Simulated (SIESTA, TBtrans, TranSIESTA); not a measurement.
# Transport through V chain with one bond drawn out by 0.9 Å, part 4 of 5

Aim: the current through V chain with one bond drawn out by 0.9 Å as the bias grows, with the potential solved under bias. The current runs along the third cell vector; the first and last atoms are layers of the leads.

SIESTA 5.4.2, TranSIESTA 5.4.2 and TBtrans 5.4.2; PBE, numerical atomic orbitals (DZP), PseudoDojo norm-conserving files converted to PSML; Green functions with half-infinite leads (the session's first sound run).

So far, conductance (G₀): step 4 (transmission at zero bias) 1.02.

## Step 7: Self-consistent junction under bias, bias 0.6 V

This step: PBE, numerical atomic orbitals (DZP), PseudoDojo norm-conserving files converted to PSML; open system by non-equilibrium Green functions (TranSIESTA 5.4.2).

The bias moves on to 0.6 V from the last converged density.

The input, DEV.fdf:

```
SystemLabel DEV
NumberOfAtoms 12
NumberOfSpecies 1
%block ChemicalSpeciesLabel
  1 23 V
%endblock ChemicalSpeciesLabel
LatticeConstant 1.0 Ang
%block LatticeVectors
  9.000000 0.000000 0.000000
  0.000000 9.000000 0.000000
  0.000000 0.000000 27.300000
%endblock LatticeVectors
AtomicCoordinatesFormat Ang
%block AtomicCoordinatesAndAtomicSpecies
  4.500000 4.500000 1.100000 1
  4.500000 4.500000 3.300000 1
  4.500000 4.500000 5.500000 1
  4.500000 4.500000 7.700000 1
  4.500000 4.500000 9.900000 1
  4.500000 4.500000 12.100000 1
  4.500000 4.500000 15.200000 1
  4.500000 4.500000 17.400000 1
  4.500000 4.500000 19.600000 1
  4.500000 4.500000 21.800000 1
  4.500000 4.500000 24.000000 1
  4.500000 4.500000 26.200000 1
%endblock AtomicCoordinatesAndAtomicSpecies
%block DM.InitSpin
  1 2.00
  2 2.00
  3 2.00
  4 2.00
  5 2.00
  6 2.00
  7 2.00
  8 2.00
  9 2.00
  10 2.00
  11 2.00
  12 2.00
%endblock DM.InitSpin
XC.Functional GGA
XC.Authors PBE
PAO.BasisSize DZP
PAO.EnergyShift 0.01 Ry
PAO.SplitNorm 0.15
Mesh.Cutoff 300 Ry
ElectronicTemperature 300 K
Spin polarized
MaxSCFIterations 120
SCF.MustConverge true
SCF.DM.Tolerance 0.002
SCF.H.Tolerance 0.03 eV
TS.SCF.DM.Tolerance 0.0001
TS.SCF.H.Tolerance 3.675e-04 Ry
SCF.Mixer.Method Pulay
SCF.Mixer.Weight 0.05
SCF.Mixer.History 4
WriteMullikenPop 1
%block kgrid.MonkhorstPack
  1 0 0 0.0
  0 1 0 0.0
  0 0 6 0.0
%endblock kgrid.MonkhorstPack
%block TS.Elecs
  Left
  Right
%endblock TS.Elecs
%block TS.Elec.Left
  HS ELEC.TSHS
  DM-init bulk
  chemical-potential Left
  semi-inf-direction -A3
  electrode-position 1
  bulk true
  Eta 0.0001 eV
  Out-of-core true
  tbt.Out-of-core false
%endblock TS.Elec.Left
%block TS.Elec.Right
  HS ELEC.TSHS
  DM-init bulk
  chemical-potential Right
  semi-inf-direction +A3
  electrode-position end -1
  bulk true
  Eta 0.0001 eV
  Out-of-core true
  tbt.Out-of-core false
%endblock TS.Elec.Right
%block TS.ChemPots
  Left
  Right
%endblock TS.ChemPots
%block TS.ChemPot.Left
  mu V/2
  contour.eq
    begin
      C-Left
      T-Left
    end
%endblock TS.ChemPot.Left
%block TS.Contour.C-Left
  part circle
  from -90.0 eV + V/2 to -10 kT + V/2
  points 40
  method g-legendre
%endblock TS.Contour.C-Left
%block TS.Contour.T-Left
  part tail
  from prev to inf
  points 10
  method g-fermi
%endblock TS.Contour.T-Left
%block TS.ChemPot.Right
  mu -V/2
  contour.eq
    begin
      C-Right
      T-Right
    end
%endblock TS.ChemPot.Right
%block TS.Contour.C-Right
  part circle
  from -90.0 eV - V/2 to -10 kT - V/2
  points 40
  method g-legendre
%endblock TS.Contour.C-Right
%block TS.Contour.T-Right
  part tail
  from prev to inf
  points 10
  method g-fermi
%endblock TS.Contour.T-Right
TS.Elecs.Neglect.Principal true
TS.Contours.Eq.Pole 2.5 eV
%block TS.Contours.nEq
  neq
%endblock TS.Contours.nEq
%block TS.Contour.nEq.neq
  part line
  from -|V|/2 - 5 kT to |V|/2 + 5 kT
  delta 0.02 eV
  method mid-rule
%endblock TS.Contour.nEq.neq
SaveElectrostaticPotential true
DM.UseSaveDM true
SolutionMethod transiesta
TS.Voltage 0.6 eV
TS.SCF.dQ.Converge false
TS.Contours.nEq.Eta 0.005 eV
```

Launch:

```console
$ OMP_NUM_THREADS=1 mpirun -n 4 siesta DEV.fdf > main.scf0.6.out
```

The log of the run:

```text
[...]
initatomlists: Number of atoms, orbitals, and projectors:     12   228   216
siesta: k-grid: Number of k-points = 4
ts: Voltage                                         =    0.6000 Volts
Attempting to read DM, EDM from TSDE file... Succeeded...
InitMesh: MESH = 96 x 96 x 288 = 2654208
[...]
iscf     Eharris(eV)        E_KS(eV)     FreeEng(eV)     dDmax    Ef(eV) dHmax(eV)
[...]
ts-scf:   50   -30890.628037   -30890.627293   -30890.627293  0.000234 -3.134239  0.001463
ts-q:    51.210    50.966     0.979    50.966     0.822 -0.232E-01  0.197E+02
[...]
ts-q:    51.210    50.966     0.979    50.966     0.822 -0.232E-01  0.197E+02
ts-scf:   53   -30890.628980   -30890.628581   -30890.628581  0.000066 -3.134239  0.000946
[...]
SCF Convergence by DM+H criterion
max |DM_out - DM_in|         :     0.0000659765
max |H_out - H_in|      (eV) :     0.0009464605
     Q(TS) - Q(dev)          :    -0.0232427435
SCF cycle converged after 53 iterations
Total charge                  [Q]  :     87.84086     68.13589    155.97676
Excess charge                [dQ]  : -2.32427E-02
siesta:         Total =  -24033.685164
siesta:         Fermi =      -3.134239
dhscf: Vacuum level (max, mean) =    0.106257   -0.243653 eV
Job completed
```

Run time: 57 s. Hardware: 4 MPI ranks of Arm Neoverse V2, shared host; peak memory 1.1 GiB.

Electrostatic, mean over the points within 1.5 Å of the atoms' projections. Table of potential energy less that at 0 V, bias 0.6 V by z:

z (Å), potential energy less that at 0 V, bias 0.6 V (eV) and a bar from the least value:
```
        0      0.300 ###########################
        1      0.300 ###########################
        2      0.299 ###########################
        3      0.299 ###########################
        4      0.301 ###########################
        5      0.305 ###########################
        6      0.314 ############################
        7      0.335 #############################
        8      0.359 ##############################
        9      0.370 ##############################
       10      0.272 ##########################
       11      0.218 ########################
       12      0.263 ##########################
       13      0.091 ###################
       14     -0.058 #############
       15     -0.240 ######
       16     -0.208 #######
       17     -0.255 #####
       18     -0.372 #
       19     -0.395 
       20     -0.358 #
       21     -0.330 ###
       22     -0.314 ###
       23     -0.307 ###
       24     -0.304 ####
       25     -0.302 ####
       26     -0.302 ####
       27     -0.302 ####
```

The open region is not held to a fixed charge; it ends 0.023 electron under neutrality, which is small. The potential overshoots the leads' levels inside the junction.

## Step 8: Transmission and current under bias, bias 0.6 V

This step: PBE, numerical atomic orbitals (DZP), PseudoDojo norm-conserving files converted to PSML; open system by non-equilibrium Green functions (TBtrans 5.4.2).

The input, TBT.fdf:

```
TS.Voltage 0.6 eV
%block TBT.k
  1 0 0 0.0
  0 1 0 0.0
  0 0 1 0.0
%endblock TBT.k
%block TBT.Contour.line
  from -2.0125 eV to 2.0125 eV
  delta 0.025 eV
  method mid-rule
%endblock TBT.Contour.line
TBT.T.Bulk true
TBT.DOS.Gf true
TBT.T.Eig 3
TBT.Elecs.Eta 0.0001 eV
TBT.DOS.A true
TBT.Current.Orb true
%include DEV.fdf
```

Launch:

```console
$ OMP_NUM_THREADS=1 mpirun -n 4 tbtrans TBT.fdf > main.tbt0.6.out
```

The log of the run:

```text
[set-up: chosen lines alone; mixer, timer, moment and ruler lines and repeats of a warning are left out throughout]
                           *  WELCOME TO TBtrans  *
reinit: Reading from file TBT.fdf
reinit: System Label: DEV
tbt: Number of transport k-points = 1
tbt: Electronic temperature (reference)             =  300.0000 K
tbt: Voltage                                        =    0.6000 Volts
tbt:           >> Electrodes <<
tbt: >> Left
tbt:   Chemical shift                               =    0.300000 eV
tbt:   Electronic temperature                       =  300.000000 K
[...]
Left principal cell is perfect!
 Right principal cell is perfect!
Region (4): [A]-device
  [ 5 -- 8 ]
  [ 1 -- 4 ]
  [ 5 -- 7 ]
  [ 9 -- 12 ]
  [ 6 -- 8 ]
Region (3): [TRI] device region
tbt: [memory] sum of electrode and sparse: 1.084 MB
tbt: Estimated file size of DEV.TBT_UP.nc: 2.996 MB
[...]
Currents (ensure entire Fermi function window):
Left -> Right, V [V] / I [A]: 0.600000     V / 0.295341E-04 A
Left -> Right, V [V] / P [W]: 0.600000     V / -.889744E-05 W
[...]
tbt: Estimated file size of DEV.TBT_DN.nc: 2.996 MB
[...]
Currents (ensure entire Fermi function window):
Left -> Right, V [V] / I [A]: 0.600000     V / 0.192318E-04 A
Left -> Right, V [V] / P [W]: 0.600000     V / -.580629E-05 W
```

Run time: 4.2 s. Hardware: 4 MPI ranks; peak memory 0.2 GiB.

Each spin; bias 0.6 V. Transmission against energy, zero at the mean Fermi level:

```csv
energy (eV),up,down
-2.000,0.964,0.326
-1.800,0.951,0.387
-1.600,0.982,0.505
-1.400,1.24,0.674
-1.200,1.46,0.863
-1.150,1.47,0.910
-1.000,1.43,0.979
-0.875,1.36,1.01
-0.800,1.33,0.993
-0.600,1.25,0.945
-0.400,1.21,0.883
-0.200,1.30,0.839
0.000,1.27,0.818
0.200,1.26,0.820
0.400,1.29,0.842
0.575,1.34,0.879
0.600,1.34,0.886
0.800,1.00,0.956
1.000,0.986,0.997
1.200,0.966,0.999
1.400,0.950,1.02
1.600,0.942,1.07
1.800,0.949,1.12
2.000,0.944,1.19
```

The current is 48.8 μA for both spins, so I/V is 1.05 G0. TBtrans prints each spin apart. It rests on the potential of the step before, which overshoots the leads' levels, so it shares that doubt.

## Step 9: The open system under bias, bias 0.9 V

This step: PBE, numerical atomic orbitals (DZP), PseudoDojo norm-conserving files converted to PSML; open system by non-equilibrium Green functions (TranSIESTA 5.4.2).

The bias moves on to 0.9 V from the last converged density.

Changes to DEV.fdf since step 7:

```diff
@@ -148,3 +148,3 @@
 SolutionMethod transiesta
-TS.Voltage 0.6 eV
+TS.Voltage 0.9 eV
 TS.SCF.dQ.Converge false
```

Launch:

```console
$ OMP_NUM_THREADS=1 mpirun -n 4 siesta DEV.fdf > main.scf0.9.out
```

The log of the run:

```text
[...]
initatomlists: Number of atoms, orbitals, and projectors:     12   228   216
siesta: k-grid: Number of k-points = 4
ts: Voltage                                         =    0.9000 Volts
Attempting to read DM, EDM from TSDE file... Succeeded...
InitMesh: MESH = 96 x 96 x 288 = 2654208
[...]
iscf     Eharris(eV)        E_KS(eV)     FreeEng(eV)     dDmax    Ef(eV) dHmax(eV)
[...]
ts-scf:   84   -30890.468268   -30890.468674   -30890.468674  0.000559 -3.134239  0.002936
ts-q:    51.234    50.966     1.003    50.966     0.772 -0.252E-01  0.198E+02
[...]
ts-q:    51.234    50.966     1.003    50.966     0.772 -0.251E-01  0.198E+02
ts-scf:   87   -30890.468479   -30890.468357   -30890.468357  0.000039 -3.134239  0.003619
[...]
SCF Convergence by DM+H criterion
max |DM_out - DM_in|         :     0.0000394304
max |H_out - H_in|      (eV) :     0.0036190396
     Q(TS) - Q(dev)          :    -0.0251319640
SCF cycle converged after 87 iterations
Total charge                  [Q]  :     87.88837     68.08650    155.97487
Excess charge                [dQ]  : -2.51320E-02
siesta:         Total =  -24033.524940
siesta:         Fermi =      -3.134239
dhscf: Vacuum level (max, mean) =    0.256270   -0.243068 eV
Job completed
```

The job ended after 93 s (4 MPI ranks; peak memory 1.1 GiB).

Electrostatic, mean over the points within 1.5 Å of the atoms' projections. The potential energy less that at 0 V, bias 0.9 V by z:

z (Å), potential energy less that at 0 V, bias 0.9 V (eV) and a bar from the least value:
```
        0      0.450 ############################
        1      0.449 ###########################
        2      0.448 ###########################
        3      0.447 ###########################
        4      0.448 ###########################
        5      0.453 ############################
        6      0.467 ############################
        7      0.498 #############################
        8      0.534 ##############################
        9      0.545 ##############################
       10      0.415 ###########################
       11      0.317 ########################
       12      0.397 ##########################
       13      0.133 ###################
       14     -0.099 #############
       15     -0.364 ######
       16     -0.298 ########
       17     -0.375 ######
       18     -0.561 #
       19     -0.598 
       20     -0.542 #
       21     -0.497 ###
       22     -0.471 ###
       23     -0.459 ####
       24     -0.454 ####
       25     -0.452 ####
       26     -0.452 ####
       27     -0.453 ####
```

The open region is not held to a fixed charge; it ends 0.025 electron under neutrality, which is small. The potential overshoots the leads' levels inside the junction.

## Step 10: Transmission and current under bias, bias 0.9 V

This step: PBE, numerical atomic orbitals (DZP), PseudoDojo norm-conserving files converted to PSML; open system by non-equilibrium Green functions (TBtrans 5.4.2).

Changes to TBT.fdf since step 8:

```diff
@@ -1,2 +1,2 @@
-TS.Voltage 0.6 eV
+TS.Voltage 0.9 eV
 %block TBT.k
```

Launch:

```console
$ OMP_NUM_THREADS=1 mpirun -n 4 tbtrans TBT.fdf > main.tbt0.9.out
```

The log of the run:

```text
[set-up: chosen lines alone; mixer, timer, moment and ruler lines and repeats of a warning are left out throughout]
                           *  WELCOME TO TBtrans  *
reinit: Reading from file TBT.fdf
reinit: System Label: DEV
tbt: Number of transport k-points = 1
tbt: Electronic temperature (reference)             =  300.0000 K
tbt: Voltage                                        =    0.9000 Volts
tbt:           >> Electrodes <<
tbt: >> Left
tbt:   Chemical shift                               =    0.450000 eV
tbt:   Electronic temperature                       =  300.000000 K
[...]
Left principal cell is perfect!
 Right principal cell is perfect!
Region (4): [A]-device
  [ 5 -- 8 ]
  [ 1 -- 4 ]
  [ 5 -- 7 ]
  [ 9 -- 12 ]
  [ 6 -- 8 ]
Region (3): [TRI] device region
tbt: [memory] sum of electrode and sparse: 1.084 MB
tbt: Estimated file size of DEV.TBT_UP.nc: 2.996 MB
[...]
Currents (ensure entire Fermi function window):
Left -> Right, V [V] / I [A]: 0.900000     V / 0.443483E-04 A
Left -> Right, V [V] / P [W]: 0.900000     V / -.198313E-04 W
[...]
tbt: Estimated file size of DEV.TBT_DN.nc: 2.996 MB
[...]
Currents (ensure entire Fermi function window):
Left -> Right, V [V] / I [A]: 0.900000     V / 0.296886E-04 A
Left -> Right, V [V] / P [W]: 0.900000     V / -.134662E-04 W
```

It took 4.2 s on 4 MPI ranks; peak memory 0.2 GiB.

Each spin; bias 0.9 V. Transmission against energy, zero at the mean Fermi level:

```csv
energy (eV),up,down
-2.000,0.971,0.407
-1.900,0.967,0.405
-1.800,0.962,0.432
-1.700,0.956,0.478
-1.600,0.950,0.541
-1.500,0.971,0.617
-1.400,1.01,0.706
-1.300,1.16,0.813
-1.200,1.29,0.887
-1.100,1.38,0.942
-1.000,1.41,0.979
-0.900,1.39,0.996
-0.875,1.39,0.997
-0.800,1.36,0.994
-0.700,1.32,0.978
-0.600,1.29,0.954
-0.500,1.27,0.926
-0.400,1.25,0.897
-0.300,1.24,0.869
-0.200,1.23,0.852
-0.100,1.31,0.839
-0.075,1.31,0.837
0.000,1.30,0.832
0.100,1.28,0.831
0.200,1.26,0.835
0.300,1.28,0.844
0.400,1.30,0.859
0.500,1.24,0.879
0.600,1.02,0.906
0.700,1.01,0.932
0.800,1.00,0.949
0.900,0.993,0.957
1.000,0.983,0.964
1.100,0.974,0.974
1.200,0.966,0.986
1.300,0.959,1.01
1.400,0.953,1.02
1.500,0.951,1.04
1.600,0.952,1.07
1.700,0.961,1.09
1.800,0.968,1.12
1.900,0.938,1.14
2.000,0.910,1.17
```

The current is 74.0 μA for both spins, so I/V is 1.06 G0. TBtrans prints each spin apart. It rests on the potential of the step before, which overshoots the leads' levels, so it shares that doubt.

## Step 11: Side by side

The series side by side:

```csv
bias (V),"current (A, both spins)"
0.3,2.39e-5
0.6,4.88e-5
0.9,7.40e-5
```

The runs together, line up. The transmission, up by energy, zero at the mean Fermi level:

```csv
energy (eV),0.3,0.6,0.9
-2.000,0.957,0.964,0.971
-1.800,0.949,0.951,0.962
-1.600,1.14,0.982,0.950
-1.400,1.53,1.24,1.01
-1.275,1.59,1.41,1.19
-1.200,1.57,1.46,1.29
-1.150,1.54,1.47,1.35
-1.000,1.42,1.43,1.41
-0.800,1.30,1.33,1.36
-0.600,1.22,1.25,1.29
-0.400,1.33,1.21,1.25
-0.350,1.34,1.21,1.24
-0.200,1.28,1.30,1.23
0.000,1.24,1.27,1.30
0.200,1.24,1.26,1.26
0.400,1.28,1.29,1.30
0.575,1.36,1.34,1.02
0.600,1.38,1.34,1.02
0.750,1.46,1.01,1.01
0.800,1.40,1.00,1.00
1.000,0.988,0.986,0.983
1.200,0.967,0.966,0.966
1.400,0.949,0.950,0.953
1.600,0.937,0.942,0.952
1.800,0.936,0.949,0.968
2.000,0.957,0.944,0.910
```

## Step 12: Self-consistent junction under bias, bias 1.2 V

This step: PBE, numerical atomic orbitals (DZP), PseudoDojo norm-conserving files converted to PSML; open system by non-equilibrium Green functions (TranSIESTA 5.4.2).

The bias moves on to 1.2 V from the last converged density.

Changes to DEV.fdf since step 9:

```diff
@@ -148,3 +148,3 @@
 SolutionMethod transiesta
-TS.Voltage 0.9 eV
+TS.Voltage 1.2 eV
 TS.SCF.dQ.Converge false
```

Launch:

```console
$ OMP_NUM_THREADS=1 mpirun -n 4 siesta DEV.fdf > main.scf1.2.out
```

The log of the run:

```text
[set-up: chosen lines alone; mixer, timer, moment and ruler lines and repeats of a warning are left out throughout]
                           *  WELCOME TO SIESTA  *
reinit: Reading from file DEV.fdf
reinit: System Label: DEV
Semicore shell(s) with  8 electrons included in the valence for V
# WARNING: This information might be incomplete!
siesta: System type = chain
initatomlists: Number of atoms, orbitals, and projectors:     12   228   216
redata: Spin configuration                          = collinear
redata: Mesh Cutoff                                 =   300.0000 Ry
redata: Max. number of SCF Iter                     =      120
Total number of electrons:   156.000000
siesta: k-grid: Number of k-points = 4
ts: Voltage                                         =    1.2000 Volts
ts: Electronic temperature                          =  300.000000 K
ts: Solution method                                 =    BTD
ts:           >> Electrodes <<
ts: >> Left
ts:   Semi-infinite direction for electrode         = negative wrt. E3
ts:   Chemical shift                                =    0.600000 eV
ts:   Electronic temperature                        =  300.000000 K
ts:   Bulk H, S in electrode region                 =    T
ts: >> Right
ts:   Semi-infinite direction for electrode         = positive wrt. E3
ts:   Chemical shift                                =   -0.600000 eV
ts:   Electronic temperature                        =  300.000000 K
ts:   Bulk H, S in electrode region                 =    T
ts:            >> Residual contour <<
ts:    Number of poles                              =   16
ts:    Number of poles                              =   16
ts:          >> Equilibrium contour <<
ts:         >> non-Equilibrium contour <<
 Left principal cell is perfect!
 Right principal cell is perfect!
Attempting to read DM, EDM from TSDE file... Succeeded...
                     *  WELCOME TO TRANSIESTA  *
InitMesh: MESH = 96 x 96 x 288 = 2654208
InitMesh: Mesh cutoff (required, used) =   300.000   307.583 Ry
[...]
transiesta: Charge distribution, target =    156.00000
Total charge                  [Q]  :     87.88837     68.08649    155.97486
Device                        [D]  :     29.22112     22.01254
Left                          [E1] :    28.70102     22.26520
Left                 / device [C1] :     0.49981      0.50327
Right                         [E2] :    28.70102     22.26520
Right                / device [C2] :     0.20059      0.57131
Other                         [O]  :      0.56482      0.46897
Excess charge                [dQ]  : -2.51410E-02
ts-q:         D        E1        C1        E2        C2         dQ    Qup-Qdn
ts-q:    51.043    50.966     1.028    50.966     0.036 -0.926E+00  0.192E+02
[...]
iscf     Eharris(eV)        E_KS(eV)     FreeEng(eV)     dDmax    Ef(eV) dHmax(eV)
ts-scf:    1   -30863.157591   -30878.556968   -30878.556968  0.453229 -3.134239  9.620885
ts-q:    54.094    50.966     1.023    50.966     1.149  0.323E+01  0.222E+02
ts-scf:    2   -30819.479412   -30883.319424   -30883.319424  0.435330 -3.134239 32.563013
[... further lines left out ...]
ts-scf:  118   -30890.212640   -30890.211587   -30890.211587  0.004516 -3.134239  0.009446
ts-q:    51.290    50.966     1.015    50.966     0.700 -0.285E-01  0.199E+02
ts-scf:  119   -30890.209040   -30890.210315   -30890.210315  0.005284 -3.134239  0.011471
ts-q:    51.290    50.966     1.015    50.966     0.700 -0.284E-01  0.199E+02
ts-scf:  120   -30890.213668   -30890.211967   -30890.211967  0.006273 -3.134239  0.010850
SCF_NOT_CONV: SCF did not converge in maximum number of steps (required).
[...]
Stopping Program from Node:    0
```

Wall time 2.2 min (4 MPI ranks); peak memory 1.2 GiB.

No converged result was reached; the numbers in the log don't describe the system.

Under bias the cycle did not settle; smaller steps in voltage or gentler mixing are the usual cure. The sweep ends here.

## Step 13: The I-V curve

This step: PBE, numerical atomic orbitals (DZP), PseudoDojo norm-conserving files converted to PSML; open system by non-equilibrium Green functions (SIESTA post-processed).

The currents of all voltages are gathered, beside the estimate that a fixed zero-bias T(E) would give.

Current through one cell, both spins against bias:

```csv
bias (V),self-consistent (μA),from the zero-bias transmission (μA)
0.000,0,0
0.300,23.9,23.8
0.600,48.8,48.0
0.900,74.0,73.4
```

(Continued in part 5 of 5.)

[Logs are printed without paths, hosts, clocks, repeated set-up lines and the standing remarks that a program may print on its own settings, such as how far it seeks lower states.]

[Hosts, paths, dates, database ids (printed as entryN), source tags and the programs' standing remarks are cut or masked in the printed files.]

[The hand estimate by Mott's formula is printed only where it lies within 25 % of the full integral.]
